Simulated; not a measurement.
```xyz
5
Lattice="3.279 0.000 0.000 -1.639 2.839 0.000 0.000 0.000 32.600" Properties=species:S:1:pos:R:3 subject="Lattice dynamics of Zr2CO2 monolayer" method="DFT PBEsol, scalar-relativistic, plane waves, PAW; PAW set soft_1" program="unnamed code" settings_of_one_run="cutoff 420 eV, 12×12×1 k-mesh, 6×6×1 q-mesh, fixed occupations, PAW set soft 1" cost="5 runs, 39 min in all on 4 threads of Arm Neoverse V2, shared host (the runs of this entry)" notes="Values taken over the cell’s volume include its vacuum. The program’s warnings: phonon interpolation lacks quadrupole term and symmetry narrowed by fft grid. In a sheet or slab the interpolated bending branch near Γ is rough, since the rotational sum rule isn’t imposed. The PAW files were made for PBE and serve the other functionals too. The starting cell was built on a prototype and not taken from a measurement. These are harmonic frequencies at zero temperature: anharmonic shifts, linewidths and thermal expansion are left out." space_group_after_relaxation_within_0p01_a="P-3m1" area_per_atom="1.86 Å²" gap_on_the_k_mesh="0.927 eV" highest_optical_mode_at_the_zone_centre_no_lo_to_term="700 cm⁻¹" lowest_optical_zone_centre_mode="115 cm⁻¹" largest_born_charge_third_of_the_trace="4.39 e" lowest_mode_on_the_q_mesh_acoustic_modes_at_gamma_apart="58.3 cm⁻¹" highest_frequency_on_the_path_or_at_a_solved_wavevector="700 cm⁻¹" zero_point_energy_per_atom="67.7 meV" heat_capacity_at_300_k="19.0 J/(mol atoms K)" vibrational_entropy_at_300_k="18.0 J/(mol atoms K)" imaginary_modes_on_the_6x6x1_q_mesh="none"
C     0.000    0.000   10.000
Zr    0.000    1.893   11.388
Zr    1.639    0.946    8.612
O     1.639    0.946   12.300
O     0.000    1.893    7.700
```

[Logs are printed without paths, hosts, clocks, repeated set-up lines and the standing remarks that a program may print on its own settings, such as how far it seeks lower states.]

[Hosts, paths, dates, database ids (printed as entryN), source tags and the programs' standing remarks are cut or masked in the printed files.]
